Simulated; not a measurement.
# From PBE to G0W0: SnS2 (1T monolayer), part 2 of 2

How far does one-shot GW move the PBE gap of SnS2 (1T monolayer)?

PBE, then G0W0 on it, plane waves, PAW. Known limits of the many-body steps: not at the basis limit; coarse mesh for a sheet; no spin-orbit coupling.

So far. Step 3 (The PBE band structure): The gap is indirect, with the least direct gap 0.26 eV higher.

### 4. G0W0 on the 6×6×1 mesh

G0W0 replaces the xc potential by the self-energy, built once from these orbitals. Only a window of levels is corrected, while the sums run over the empty bands that the input names. This step takes PAW set soft_1 files.

This step: G0W0 on PBE, plane waves, PAW; PAW set soft_1.

Input file input.yaml:

```yaml
crystal:
  lattice:
    - [3.6665370503, 0.0, 0.0]
    - [-1.8332685251, 3.1753142295, 0.0]
    - [0.0, 0.0, 29.1]
  atoms:
    - { symbol: Sn, position: [0.0, 0.0, 0.5] }
    - { symbol: S, position: [0.3333333333, 0.6666666667, 0.5509605656] }
    - { symbol: S, position: [0.6666666667, 0.3333333333, 0.4490394344] }
  periodic: [true, true, false]
kpoints:
  mp_grid: { grid: [6, 6, 1] }
hamiltonian:
  xc: pbe
  pseudopotentials: { kind: paw, paw: { folder: soft_1 } }
scf:
  occupations: { method: fixed }
  convergence: { dr2_threshold: 1.0e-10 }
gw:
  n_empty_bands: 450
  ecut_chi: 70.0
  qp_bands: [v2, c2]
  qp_kpoints: band_edges
  screening: { model: contour_deformation }
```

On the command line:

```console
$ dft run input.yaml --threads 3 --pin off --max-ram 92160MiB --backend cuda --events-out ev --progress --plain --runs-dir out --devices 1 --max-vram 13GiB
```

Numbers of over 12 decimals in the logs are rounded to 6 here.

Log:

```text
GPUs: using 1 of 1 available (devices: 1).
[...]
GPU FFT provider: cuFFT
GPU libraries: cuBLAS 13.8.2, cuFFT 12.4.0, cuSOLVER 12.3.4
Crystal: 3 atoms, lattice volume = 338.794 Å³
Basis set: ecut = 420 eV, 6577 PW (Γ)
Bands: 17, of which v1, the nominal top of the filled ones, is band 13 counted from 1 (12 counted from 0)
Symmetry: 12 space group operations
[...]
k-points: 7 of 36
[...]
GPU buffer pool allocated for 125000 grid points (all kernels)
[...]
SCF iter   1: F=—  HF=-7830.068439 eV  |F-HF|=—  |Δ(HF+E_count)|=         —  Δρ=1.82e-2  dr2=1.80e0  ethr=3.10e-3  ⟨swp⟩=7.9  Hψ=771  notcnv=0  defer=13
[...]
SCF iter  11: F=-7829.543262 eV  HF=-7829.543262 eV  |F-HF|=5.46e-11  |Δ(HF+E_count)|=  2.74e-10  Δρ=1.20e-7  dr2=5.97e-11  ethr=1.00e-12  ⟨swp⟩=16.9  Hψ=903  notcnv=0
SCF 1 converged in 11 iterations: F = -7829.543262 eV  dr2 = 5.97e-11
[...]
NSCF: frozen V_eff on 7 k-points
the band table was solved once the SCF had ended and its energy, with any forces and stress, was formed, with the checks that follow a solve (1104 applications of the Hamiltonian). They found nothing against the state; the energy, forces and stress were not computed again (output.eigenvalues in the input reference)
[...]
G₀W₀ screening: q 1/7
[... further progress lines ...]
SCF converged after 11 iterations
Free energy (F): -7829.543262 eV
[...]
Internal energy: -7829.543262 eV  (E = F + TS)
E sigma→0 (E₀):  -7829.543262 eV
Fermi energy:    -6.770367 eV
[...]
--- Band table (eV; the first three rows and the last of 7) ---
  k-point 0: bands = [... 9 lower, -7.2345, -7.2345, -6.8574, -6.8574, -4.3411, -2.9108, -1.3067, -1.3067]
  k-point 1: bands = [... 9 lower, -7.8803, -7.8320, -7.4902, -6.7704, -3.8202, -2.0745, -1.1090, -0.7319]
  k-point 2: bands = [... 9 lower, -8.7781, -8.6639, -7.2881, -6.9261, -4.6830, -1.8233, -0.5613, -0.1578]
  k-point 6: bands = [... 9 lower, -10.2948, -9.8864, -7.4118, -7.4118, -4.1043, -0.6364, -0.6364, 0.7778]
--- G₀W₀: contour deformation, 6 samples at zero and on the imaginary axis and 3 off it, 36 q-points, 450 empty bands' worth ---
  eigenvalues of the whole cell's RPA ε∞ on this k-mesh (on a slab, of 1 + 4πα/V) = 1.1576, 2.4722, 2.4722; static W/v taken at q = 0 is 0.591069
  gw.qp_kpoints: band_edges: 7 of 7 stored k-points solved, in 1 pass; an edge of the gap read off the rows below is read off those points alone
    ik  band        ε_KS         Σx   Σc(E_QP)       V_xc       Z   E_QP_lin       E_QP  E_QP is
     0    12     -6.8574   -18.2716     1.8323   -15.9131  0.7305    -7.3906    -7.3836  root
     0    13     -6.8574   -18.2716     1.8323   -15.9131  0.7305    -7.3906    -7.3836  root
     0    14     -4.3411   -11.2663    -3.0014   -15.0483  0.7745    -3.5499    -3.5605  root
     0    15     -2.9108    -7.9464    -3.6913   -12.3089  0.7840    -2.2311    -2.2397  root
     1    12     -7.4902   -17.4302     2.4317   -14.2977  0.7182    -8.2076    -8.1910  root
     1    13     -6.7704   -18.2135     1.8369   -15.8452  0.7315    -7.3084    -7.3017  root
     1    14     -3.8202   -11.7468    -3.2290   -15.8492  0.7544    -2.9284    -2.9468  root
     1    15     -2.0745    -7.8058    -3.7603   -12.2593  0.7752    -1.3723    -1.3813  root
     2    12     -7.2881   -17.8036     2.3381   -14.7898  0.7208    -7.9782    -7.9637  root
     2    13     -6.9261   -18.1496     1.9122   -15.6807  0.7288    -7.4908    -7.4829  root
     2    14     -4.6830   -10.6645    -3.0522   -14.5071  0.7639    -3.8809    -3.8927  root
     2    15     -1.8233    -7.7585    -3.8036   -12.2731  0.7784    -1.0995    -1.1122  root
     3    12     -7.2736   -17.8558     2.2966   -14.8904  0.7206    -7.9567    -7.9424  root
     3    13     -7.0254   -18.1382     1.9569   -15.6127  0.7272    -7.6027    -7.5939  root
     3    14     -5.1942   -10.5566    -2.8758   -14.1817  0.7670    -4.4356    -4.4449  root
     3    15     -1.9846    -7.5358    -3.7859   -12.0153  0.7694    -1.2883    -1.2909  root
     4    12     -7.5684   -17.4097     2.0741   -14.7292  0.7194    -8.1878    -8.1747  root
     4    13     -7.1048   -17.8279     2.1988   -14.9832  0.7254    -7.7626    -7.7507  root
     4    14     -3.8749   -11.7382    -3.2545   -15.8859  0.7483    -2.9613    -2.9818  root
     4    15     -1.1847    -7.7180    -4.0125   -12.5060  0.7936    -0.3877    -0.4093  root
     5    12     -7.6084   -17.4742     2.2104   -14.6307  0.7161    -8.2572    -8.2415  root
     5    13     -7.1243   -17.9491     2.2110   -15.0952  0.7234    -7.7792    -7.7671  root
     5    14     -4.3346   -11.2731    -3.0784   -15.1988  0.7543    -3.4718    -3.4873  root
     5    15     -1.0245    -7.7602    -3.9531   -12.4915  0.7769    -0.2298    -0.2464  root
     6    12     -7.4118   -17.7225     2.2853   -14.7857  0.7179    -8.0775    -8.0633  root
     6    13     -7.4118   -17.7225     2.2853   -14.7857  0.7179    -8.0775    -8.0633  root
     6    14     -4.1043   -11.1423    -3.2148   -15.2340  0.7501    -3.2086    -3.2273  root
     6    15     -0.6364    -7.7876    -4.0478   -12.6443  0.7710     0.1932     0.1725  root
```

Elapsed: 23 s, on 1 × NVIDIA H100 80GB HBM3 (shared by 6 runs) with 3 threads of AMD EPYC 7R13 (Zen 3), shared host; peak memory 1.8 GiB; 35 s of CPU time.

Numbers from this step:

| Item | Value |
| --- | --- |
| bands summed | 463 |
| plane waves in the screening matrix | 477 |
| q-points in the mesh | 36 |
| G0W0 gap on the mesh | 2.857 eV |
| k of the valence top | 0, 0.1667, 0 |
| k of the conduction bottom | 0, -0.5, 0 |
| starting gap on the mesh | 1.576 eV |
| Z at the valence top | 0.7315 |
| Z at the conduction bottom | 0.7670 |
| least direct G0W0 gap on the computed points | 3.149 eV |

The gap on the mesh goes from 1.58 eV to 2.86 eV, a correction of +1.28 eV. Between the two edge states, bare exchange in place of the xc potential would open the gap by 5.99 eV, and correlation takes back 4.71 eV.

Limits: finite bands, cutoff and mesh; coarse mesh for a sheet; no spin-orbit coupling. v1 is the top filled band, c1 the lowest empty one. The levels before and after the correction (eV, zero at the valence-band top of each column):

|  | conduction bottom | valence top |
| --- | --- | --- |
| Kohn-Sham | 1.58 | 0.00 |
| G0W0 | 2.86 | 0.00 |

|  | level | occupation | energy (eV) |
| --- | --- | --- | --- |
| Kohn-Sham | (0 0.167 0) v2 | 2 | -0.720 |
| Kohn-Sham | (0 0.167 0) v1 | 2 | 0.000 |
| Kohn-Sham | (0 0.167 0) c1 | 0 | 2.950 |
| Kohn-Sham | (0 0.167 0) c2 | 0 | 4.696 |
| Kohn-Sham | (0 -0.5 0) v2 | 2 | -0.503 |
| Kohn-Sham | (0 -0.5 0) v1 | 2 | -0.255 |
| Kohn-Sham | (0 -0.5 0) c1 | 0 | 1.576 |
| Kohn-Sham | (0 -0.5 0) c2 | 0 | 4.786 |
| G0W0 | (0 0.167 0) v2 | 2 | -0.889 |
| G0W0 | (0 0.167 0) v1 | 2 | 0.000 |
| G0W0 | (0 0.167 0) c1 | 0 | 4.355 |
| G0W0 | (0 0.167 0) c2 | 0 | 5.920 |
| G0W0 | (0 -0.5 0) v2 | 2 | -0.641 |
| G0W0 | (0 -0.5 0) v1 | 2 | -0.292 |
| G0W0 | (0 -0.5 0) c1 | 0 | 2.857 |
| G0W0 | (0 -0.5 0) c2 | 0 | 6.011 |

How the two edges are built up, in eV (the quasiparticle level is the starting level plus Σx plus Σc less Vxc):

| run | edge | start | Σx | Σc | Vxc | Z | QP |
| --- | --- | --- | --- | --- | --- | --- | --- |
| G0W0 | valence top | -6.77 | -18.21 | 1.84 | -15.85 | 0.73 | -7.30 |
| G0W0 | conduction bottom | -5.19 | -10.56 | -2.88 | -14.18 | 0.77 | -4.44 |

The mesh misses an edge: the PBE gap is 1.58 eV on it and 1.57 eV over path and its own mesh together. Taking the shift of +1.28 eV as rigid gives 2.85 eV for the zone.

### 5. Spin-orbit coupling

Spin-orbit coupling can split or shift the edges; a non-collinear run measures by how much.

This step: DFT, PBE with spin-orbit coupling, plane waves, PAW; PAW set soft_1.

Input file input.yaml:

```yaml
crystal:
  lattice:
    - [3.6665370503, 0.0, 0.0]
    - [-1.8332685251, 3.1753142295, 0.0]
    - [0.0, 0.0, 29.1]
  atoms:
    - { symbol: Sn, position: [0.0, 0.0, 0.5] }
    - { symbol: S, position: [0.3333333333, 0.6666666667, 0.5509605656] }
    - { symbol: S, position: [0.6666666667, 0.3333333333, 0.4490394344] }
  periodic: [true, true, false]
kpoints:
  mp_grid: { grid: [6, 6, 1] }
  band_path:
    path:
      - [0.0, 0.0, 0.0]
      - [0.5, 0.0, 0.0]
      - [0.3333333333, 0.3333333333, 0.0]
      - [0.15, 0.0, 0.0]
    npoints: 1
hamiltonian:
  xc: pbe
  pseudopotentials: { kind: paw_fr, paw: { folder: soft_1 } }
scf:
  occupations: { method: fixed }
  n_extra_bands: 10
magnetization:
  noncollinear: true
  spin_orbit: true
output:
  eigenvalues: true
  forces: true
  stress: true
```

Log:

```text
[...]
GPUs: using 1 of 1 available (devices: 1).
[...]
non-collinear run that drives no moment, with spin-orbit: no starting moment large enough to seed its density (crystal.atoms[].spin), no starting occupations that ask for one, no magnetisation constraint and no magnetic field, so the semilocal B_xc is pinned to zero
[...]
GPU FFT provider: cuFFT
GPU libraries: cuBLAS 13.8.2, cuFFT 12.4.0, cuSOLVER 12.3.4
Crystal: 3 atoms, lattice volume = 338.794 Å³
Basis set: ecut = 420 eV, 6577 PW (Γ), exchange–correlation on 50×50×400 points (8 copies of the dense FFT grid, shifted against one another)
Bands: 36, of which v1, the nominal top of the filled ones, is band 26 counted from 1 (25 counted from 0)
Symmetry: 12 space group operations + 12 with time reversal
[...]
k-points: 7 of 36
Projection manifold: j_resolved (fully-relativistic pseudo-atomic orbitals)
[...]
GPU buffer pool allocated for 125000 grid points (all kernels)
[...]
SCF iter   1: F=—  HF=-7832.208131 eV  |F-HF|=—  |Δ(HF+E_count)|=         —  Δρ=1.82e-2  dr2=1.78e0  dr2_m=0.00e0 (ungated)  ethr=3.10e-3  |M|=0.00e0 ∫|m|=0.00e0 μB  |m|>n=0.0e0 m-floor=0.0e0 τ_xc=0.0e0  β_m=0.30  ⟨swp⟩=8.1  Hψ=728  notcnv=0  defer=42
[...]
SCF iter   8: F=-7831.690045 eV  HF=-7831.690045 eV  |F-HF|=7.57e-8  |Δ(HF+E_count)|=   1.72e-6  Δρ=3.79e-6  dr2=7.92e-8  dr2_m=0.00e0 (ungated)  ethr=3.85e-10  |M|=0.00e0 ∫|m|=0.00e0 μB  |m|>n=0.0e0 m-floor=0.0e0 τ_xc=0.0e0  ⟨swp⟩=30.7  Hψ=1539  notcnv=0
SCF 1 converged in 8 iterations: F = -7831.690045 eV  dr2 = 7.92e-8
[...]
concurrent solve slots: 2 of 3 are kept, ahead of what memory takes: no pass of the eigensolver takes more rounds on 2
[...]
SCF converged after 8 iterations
Magnetization: |M| = 0.0000 μB,  M = (+0.0000, +0.0000, +0.0000) μB
Absolute magnetization: 0.0000 μB (∫|m|)
  site 0: m = (+0.0000, +0.0000, +0.0000) μB, |m| = 0.0000 μB  (R = 1.07 Å)
  site 1: m = (+0.0000, +0.0000, +0.0000) μB, |m| = 0.0000 μB  (R = 1.07 Å)
  site 2: m = (+0.0000, +0.0000, +0.0000) μB, |m| = 0.0000 μB  (R = 1.07 Å)
Free energy (F): -7831.690045 eV
[...]
Internal energy: -7831.690045 eV  (E = F + TS)
E sigma→0 (E₀):  -7831.690045 eV
Fermi energy:    -6.767970 eV
[...]
--- Forces (eV/Å), atoms counted from 1 ---
  atom   1  Sn    -0.00000000     0.00000000     0.00000000
  atom   2  S     -0.00000000     0.00000000     0.07074447
  atom   3  S      0.00000000    -0.00000000    -0.07074447
  max |Σ_I F_I| component: 2.78e-17 eV/Å
--- 2D stress c σ (N/m, compression-positive) ---
        1.005103      -0.000000       0.000000
        0.000000       1.005103       0.000000
        0.000000       0.000000       0.000000
  P = ½ c Tr σ = 1.0051 N/m
--- Band table (eV; the first three rows and the last of 7) ---
  k-point 0: bands = [... 22 lower, -6.8789, -6.8789, -6.8327, -6.8327, -4.3358, -4.3358, -2.9497, -2.9497, ... 6 higher]
  k-point 1: bands = [... 22 lower, -7.4856, -7.4856, -6.7680, -6.7680, -3.8177, -3.8177, -2.1183, -2.1183, ... 6 higher]
  k-point 2: bands = [... 22 lower, -7.2883, -7.2883, -6.9233, -6.9233, -4.6797, -4.6797, -1.8446, -1.8446, ... 6 higher]
  k-point 6: bands = [... 22 lower, -7.4162, -7.4162, -7.4055, -7.4055, -4.1000, -4.1000, -0.7568, -0.7568, ... 6 higher]
  ° read free of the cell's end (the report's vacuum.weakly_bound_levels)
```

The job ended after 11 s (1 × NVIDIA H100 80GB HBM3 (shared by 6 runs) with 3 threads; peak memory 0.99 GiB).

Numbers from this step:

```
gap                             : 1.575 eV
valence top at                  : k = (0.150, 0.000, 0.000)
conduction bottom at            : M
least direct gap                : 1.833 eV
cell height                     : 29.10 Å
thickness between outer atoms   : 2.966 Å
ionisation potential (top face) : 6.763 eV
electron affinity (top face)    : 5.189 eV
```

The gap is that of PBE.

With spin-orbit coupling the PBE gap goes from 1.572 eV to 1.575 eV, a change of +0.003 eV, read at the same corners and edge points and on the mesh. Added to the G0W0 gap, 2.852 eV (2.857 eV on the mesh, less 0.005 eV for edges off it), it gives 2.855 eV.

### 6. Summary of results

```
PBE gap                              : 1.57 eV, indirect
G0W0 gap on the mesh                 : 2.86 eV, from k = (0.000, 0.167, 0.000) to k = (0.000, -0.500, 0.000)
G0W0 gap over the zone (rigid shift) : 2.85 eV
with the spin-orbit change           : 2.86 eV
GW settings                          : 6×6×1 mesh, 450 empty bands, screening to 70 eV, PAW set soft_1 files
known limits                         : not at the basis limit; coarse mesh for a sheet
```

**Reading.** The correction moves the gap on the mesh from 1.58 eV to 2.86 eV (+1.28 eV): the valence edge shifts by −0.53 eV and the conduction edge by +0.75 eV on the run's own scale; in a sheet such absolute shifts are far from their band limit. Z is 0.73 and 0.77 at the edges, as usual for well-defined quasiparticles. The GW step took 23 s, about 2.5 times the 9.3 s of the PBE step. The run is at finite bands, cutoff and mesh; with a second rung (193 bands and 38 eV gave 2.86 eV, 463 bands and 70 eV 2.86 eV), a line in one over the bands estimates the limit at 2.85 eV on this mesh. The mesh in the plane is coarse for a sheet; gap and any exciton binding can still move on denser ones.

[Paths, hosts, dates, memory and timing lines, banners, echoed tables and standing remarks are left out of the program output.]

[Logs are printed without paths, hosts, clocks, repeated set-up lines and the standing remarks that a program may print on its own settings, such as how far it seeks lower states.]

[Runs of the session that timed out or met a known fault of the program may be left out.]

[Cells called generated may have been cut or substituted from an entry of the Crystallography Open Database or the Materials Project.]

[Hosts, paths, dates, database ids (printed as entryN), source tags and the programs' standing remarks are cut or masked in the printed files.]
